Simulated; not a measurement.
# BiP (model cell, started as NiAs type): a soft mode frozen in

Which phase does BiP (model cell, started as NiAs type) fall into along its unstable mode, and how much energy does it gain?

Main program and level: unnamed code; DFT PBEsol, scalar-relativistic, plane waves, norm-conserving pseudopotentials.

Most raw output is cut from this account.

The structure was built from a prototype and need not be the compound's stable phase.

**1. Starting point**

Symmetry: P6_3/mmc, No. 194, hexagonal system. The conventional cell has a = 3.968 Å, b = 3.968 Å, c = 7.176 Å, α = 90.00°, β = 90.00°, γ = 120.00°. Nearest to Bi lie 6 P at 2.91 Å. P has 6 Bi at 2.91 Å nearest. Farther neighbours are not listed.

**2. Linear response at the zone centre**

The cell comes from relaxations at this level that are not shown. The zone centre is the only wavevector solved here; it holds the modes that light can see, as far as symmetry allows. No field response is asked, since the mesh shows no gap.

input.yaml

```yaml
crystal:
  lattice:
    - [3.9681428259, -2.8022e-06, 0.0]
    - [-1.9840689862, 3.4365138941, 0.0]
    - [0.0, 0.0, 7.1762173764]
  atoms:
    - { symbol: Bi, position: [0.0, 0.0, 0.0] }
    - { symbol: Bi, position: [0.0, 0.0, 0.5] }
    - { symbol: P, position: [0.3333333333, 0.6666666667, 0.25] }
    - { symbol: P, position: [0.6666666667, 0.3333333333, 0.75] }
kpoints:
  mp_grid: { grid: [12, 12, 8] }
hamiltonian:
  xc: pbesol
  pseudopotentials: { kind: nc }
scf:
  occupations: { method: methfessel_paxton, width: 0.2 }
output:
  eigenvalues: true
phonons:
  method: dfpt
```

Launch:

```sh
dft run input.yaml --threads 4 --pin off --max-ram 7168MiB --backend cpu --events-out ev --progress --plain --runs-dir out
```

Run time: 6 min. Hardware: 4 threads of Arm Neoverse V2, shared host; peak memory 5.9 GiB; 24 min of CPU time.

Numbers from this step:

```
volume per atom                                         : 24.46 Å³
gap on the k-mesh                                       : 0 eV
sum-rule residual before enforcement                    : 1.87e-4 eV/Å²
point group                                             : 6/mmm
highest optical mode at the zone centre (no LO-TO term) : 249.5 cm⁻¹
lowest optical zone-centre mode                         : -141.9 cm⁻¹
```

Patterns of degenerate modes are one choice out of their space. Modes at Γ, with each element's share of the kinetic energy (negative means imaginary):

| mode | frequency (cm⁻¹) | symmetry | Bi % | P % |
| --- | --- | --- | --- | --- |
| 1 | -141.9 | A2u | 13 | 87 |
| 2 | 0.0 | acoustic | 87 | 13 |
| 3 | 0.0 | acoustic | 87 | 13 |
| 4 | 0.0 | acoustic | 87 | 13 |
| 5 | 40.5 | E2u | 100 | 0 |
| 6 | 40.5 | E2u | 100 | 0 |
| 7 | 132.7 | B2u | 100 | 0 |
| 8 | 134.8 | E1u | 13 | 87 |
| 9 | 134.8 | E1u | 13 | 87 |
| 10 | 207.0 | E2g | 0 | 100 |
| 11 | 207.0 | E2g | 0 | 100 |
| 12 | 249.5 | B1g | 0 | 100 |

Displacements in mode 1 (-141.9 cm⁻¹), the largest set to 1:
```
Bi1  0.00  0.00 -0.15
Bi2  0.00  0.00 -0.15
P3   0.00  0.00  1.00
P4   0.00  0.00  1.00
```

Displacements in mode 10 (207.0 cm⁻¹), the largest set to 1:
```
Bi1  0.00  0.00  0.00
Bi2  0.00  0.00  0.00
P3   0.13  1.00  0.00
P4  -0.13 -1.00  0.00
```

Before it was imposed, the acoustic sum rule was missed by 1.9e-4 eV/Å². Small misses are needed for a sound result but don't prove that mesh and cutoff are converged. The lowest optical mode is imaginary, 141.9i cm⁻¹, so the energy falls along it.

**3. The mode frozen in, largest atomic shift 0 Å**

The mode followed lies at Γ with frequency 141.9i cm⁻¹, the softest among the wavevectors solved. At small amplitude the distorted cell has space group no. 186 by a symmetry search on the positions. The undistorted cell that holds it gives the zero of energy on the same k mesh.

Edit input.yaml of step 2 so:

```diff
@@ -18,4 +18,4 @@
 output:
+  forces: true
+  stress: true
   eigenvalues: true
-phonons:
-  method: dfpt
```

The job ended after 6.3 s (4 threads; peak memory 0.78 GiB; 25 s of CPU time).

This step gave:

| Quantity | Value |
| --- | --- |
| pressure | -0.004129 GPa |
| energy from the undistorted cell | 0 meV/atom |

The run ends at a pressure of 0.00 GPa.

**4. The mode frozen in, largest atomic shift 0.22 Å**

The atoms are moved along the unstable eigenvector, the largest shift by 0.22 Å, with the cell fixed.

input.yaml, the sections that differ from step 3:

```yaml
crystal:
  lattice:
    - [3.9681428259, -2.8022e-06, 0.0]
    - [-1.9840689862, 3.4365138941, 0.0]
    - [0.0, 0.0, 7.1762173764]
  atoms:
    - { symbol: Bi, position: [0.0, 0.0, -0.0045437612] }
    - { symbol: Bi, position: [0.0, 0.0, 0.4954562388] }
    - { symbol: P, position: [0.3333333333, 0.6666666667, 0.2806568194] }
    - { symbol: P, position: [0.6666666667, 0.3333333333, 0.7806568194] }
# kpoints, hamiltonian, scf, output: as in step 3
```

The job ended after 9.9 s (4 threads; peak memory 0.71 GiB; 39 s of CPU time).

This step gave:

- pressure: 2.133 GPa
- energy from the undistorted cell: -17.23 meV/atom

The energy, extrapolated to zero smearing, is -17.23 meV/atom against the undistorted cell.

The run ends at a pressure of 2.13 GPa, with forces up to 0.077 eV/Å.

**5. Energy along the mode, all amplitudes (two of the runs are shown above)**

An imaginary frequency means negative curvature, so the energy should fall and then rise again as anharmonic terms take over.

This step gave:

```yaml
depth_at_the_lowest_point_sampled: 17.23 meV/atom
largest_atomic_shift_at_that_point: 0.22 Å
```

Energy from the parent against largest atomic shift:

```csv
largest atomic shift (Å),energy from the parent (meV/atom)
0.000,0
0.040,-1.04
0.080,-3.93
0.140,-10.2
0.220,-17.2
0.320,-11.2
0.450,46.7
```

Displacement at unit largest shift by atom:

```
atom  x (Å)  y (Å)  z (Å)  size
 Bi1   0.00   0.00  -0.15  0.15
 Bi2   0.00   0.00  -0.15  0.15
  P3   0.00   0.00   1.00  1.00
  P4   0.00   0.00   1.00  1.00
```

The lowest of the steps tried is at 0.22 Å, 17.2 meV/atom below the parent; the bottom of the well need not coincide with a step.

**6. Relaxing from the distorted cell**

Starting from the lowest point found, all atoms and the cell are let go, so that strain and other modes of the same symmetry can join in.

Edit input.yaml of step 4 so:

```diff
@@ -21 +21,6 @@
   eigenvalues: true
+relax:
+  adjacent_minimum: "off"
+  f_tol: 0.002
+  max_steps: 120
+  cell: { stress_tol: 0.03 }
```

Elapsed: 2.3 min, on 4 threads; peak memory 0.84 GiB; 9 min of CPU time.

The steps of the relaxation:

```
step  energy less that of the first step (eV)  largest force component (eV/Å)  pressure (GPa)  volume (Å³)
   1                                   0.0000                          0.0771            2.13        97.86
   2                                  -0.0457                          0.3479           -1.87       104.33
   3                                  -0.0729                          0.2302           -0.95       103.70
   4                                  -0.0805                          0.2874            1.03       104.26
   5                                  -0.0890                          0.0698            0.48       104.04
   6                                  -0.0937                          0.0037           -0.10       104.43
   7                                  -0.0938                          0.0033           -0.01       104.17
   8                                  -0.0939                          0.0001            0.00       104.19
  9*                                  -0.0989                          0.0001            0.11       104.19
  10                                  -0.0992                          0.0004            0.02       104.53
  11                                  -0.0992                          0.0001            0.00       104.61
 12*                                  -0.0993                          0.0001            0.00       104.61
```

Relaxation steps marked * repeat the geometry before them on a plane-wave basis chosen anew for their cell, so energy and pressure can jump there.

Forces are held to the 12 operations that the run works with; a distortion that breaks them can't arise in this run.

```csv
"conventional cell, symmetrised",before,after,change
a (Å),3.968,3.945,-0.6 %
b (Å),3.968,3.945,-0.6 %
c (Å),7.176,7.762,+8.2 %
volume (Å³/atom),24.46,26.15,+6.9 %
```

The atoms that moved most (Å, as changes of fractional coordinates times the final cell):

```csv
atom,dx,dy,dz,length
Bi1,0.000,0.000,-0.095,0.095
P4,0.000,0.000,0.095,0.095
P3,0.000,0.000,0.095,0.095
Bi2,0.000,0.000,-0.095,0.095
```

Numbers from this step:

```yaml
pressure: 0.001796 GPa
volume_per_atom: 26.15 Å³
```

The distorted start has space group P6_3mc; the relaxation ends in P6_3mc.

**7. The new phase in its own primitive cell**

The relaxed structure is symmetrised, reduced to its primitive cell and relaxed tightly, as its phonons need.

input.yaml, the sections that differ from step 6:

```yaml
crystal:
  lattice:
    - [3.9450851579, 0.0, 0.0]
    - [-1.972542579, 3.4165439668, 0.0]
    - [0.0, 0.0, 7.7615684185]
  atoms:
    - { symbol: Bi, position: [0.0, 0.0, 0.9832618857] }
    - { symbol: Bi, position: [0.0, 0.0, 0.4832618857] }
    - { symbol: P, position: [0.3333333333, 0.6666666667, 0.2928511725] }
    - { symbol: P, position: [0.6666666667, 0.3333333333, 0.7928511725] }
kpoints:
  mp_grid: { grid: [12, 12, 6] }
relax:
  adjacent_minimum: "off"
  f_tol: 0.001
  max_steps: 60
  cell: { stress_tol: 0.01 }
# hamiltonian, scf, output: as in step 6
```

Run time: 41 s. Hardware: 4 threads; peak memory 0.77 GiB.

Little changed from the start: no atom moved by 0.005 Å and no cell edge by 0.1 %.

This step gave:

| Item | Value |
| --- | --- |
| pressure | 0.001708 GPa |

The largest force component left is 0.48 meV/Å and the pressure is 0.002 GPa, within the tolerances set. The cell now holds 26.15 Å³/atom.

**8. Modes of the new phase, k-mesh 12×12×6**

A relaxed structure may still be a saddle point, so its zone-centre modes are computed. No field response is asked, since the mesh shows no gap.

input.yaml, the sections that differ from step 7:

```yaml
crystal:
  lattice:
    - [3.9468122786, 0.0, 0.0]
    - [-1.9734061393, 3.4180396972, 0.0]
    - [0.0, 0.0, 7.7549884815]
  atoms:
    - { symbol: Bi, position: [0.0, 0.0, 0.9833037706] }
    - { symbol: Bi, position: [0.0, 0.0, 0.4833037706] }
    - { symbol: P, position: [0.3333333333, 0.6666666667, 0.2928092876] }
    - { symbol: P, position: [0.6666666667, 0.3333333333, 0.7928092876] }
output:
  eigenvalues: true
phonons:
  method: dfpt
# kpoints, hamiltonian, scf: as in step 7
# relax: removed
```

Elapsed: 2.9 min, on 4 threads; peak memory 5.2 GiB; 11 min of CPU time.

This step gave:

```yaml
sum_rule_residual_before_enforcement: 2.39e-5 eV/Å²
point_group: 6mm
highest_optical_mode_at_the_zone_centre_no_lo_to_term: 283.7 cm⁻¹
lowest_optical_zone_centre_mode: 36.26 cm⁻¹
```

Patterns of degenerate modes are one choice out of their space. Modes at Γ, with each element's share of the kinetic energy:

| mode | frequency (cm⁻¹) | symmetry | Bi % | P % |
| --- | --- | --- | --- | --- |
| 1 | 0.0 | acoustic | 87 | 13 |
| 2 | 0.0 | acoustic | 87 | 13 |
| 3 | 0.0 | acoustic | 87 | 13 |
| 4 | 36.3 | E2 | 92 | 8 |
| 5 | 36.3 | E2 | 92 | 8 |
| 6 | 90.3 | B1 | 90 | 10 |
| 7 | 216.5 | E1 | 13 | 87 |
| 8 | 216.5 | E1 | 13 | 87 |
| 9 | 238.4 | E2 | 8 | 92 |
| 10 | 238.4 | E2 | 8 | 92 |
| 11 | 244.6 | A1 | 13 | 87 |
| 12 | 283.7 | B1 | 10 | 90 |

Displacements in mode 5 (36.3 cm⁻¹), the largest set to 1:
```
Bi1  0.00  1.00  0.00
Bi2  0.00 -1.00  0.00
P3   0.00 -0.79  0.00
P4   0.00  0.79  0.00
```

Displacements in mode 12 (283.7 cm⁻¹), the largest set to 1:
```
Bi1  0.00  0.00 -0.13
Bi2  0.00  0.00  0.13
P3   0.00  0.00 -1.00
P4   0.00  0.00  1.00
```

Before it was imposed, the acoustic sum rule was missed by 2.4e-5 eV/Å². Small misses are needed for a sound result but don't prove that mesh and cutoff are converged. The lowest optical mode is real, 36.3 cm⁻¹.

**9. The phases reached**

The phases reached along the modes that were followed are set side by side.

Energies are those of the first relaxation, on the mesh of the frozen mode; space group, volume and gap are those of the last relaxation. Phases, by row:

| mode frozen in | space group | energy from parent (meV/atom) | volume (Å³/atom) | gap on mesh (eV) | lowest zone-centre optical mode (cm⁻¹) | largest shift (Å) |
| --- | --- | --- | --- | --- | --- | --- |
| parent | P6_3/mmc | 0 | 24.46 | 0 | – | – |
| q = (0, 0, 0), 142i cm⁻¹ | P6_3mc | -42.08 | 26.15 | 0 | 36.3 | 0.231 |

**10. Results**

- unstable mode of the parent: q = (0, 0, 0), 142i cm⁻¹
- depth at the lowest point sampled: 17.2 meV/atom
- largest atomic shift at that point: 0.22 Å
- space group reached (within 0.01 Å): P6_3mc
- energy gained over the parent (first relaxation, on the mesh of the frozen mode): 42.1 meV/atom
- volume per atom, phase reached: 26.2 Å³
- lowest optical zone-centre mode, phase reached: 36.3 cm⁻¹
- highest optical mode at the zone centre (no LO-TO term), phase reached: 284 cm⁻¹

Along this mode the structure falls into P6_3mc, 42.1 meV/atom below the parent. At the parent's cell the well is 17.23 meV/atom deep on the steps tried, with its lowest point at a shift of 0.22 Å. Relaxing atoms and cell changes the gain by +24.85 meV/atom against the lowest step (energies at zero smearing). The new phase has no imaginary mode at the zone centre of its cell; other wavevectors were not checked. Each path keeps the symmetry of its pattern, so a lower phase may lie along a pattern not tried. With no gap, or one that is small against the smearing, the frequencies hang on the k mesh and the smearing, most of all near Kohn anomalies. Spin-orbit coupling is left out, which can matter for the heavy elements here. The starting cell was built on a prototype and not taken from a measurement, so the phase need not exist.

[Logs are printed without paths, hosts, clocks, repeated set-up lines and the standing remarks that a program may print on its own settings, such as how far it seeks lower states.]

[Hosts, paths, dates, database ids (printed as entryN), source tags and the programs' standing remarks are cut or masked in the printed files.]
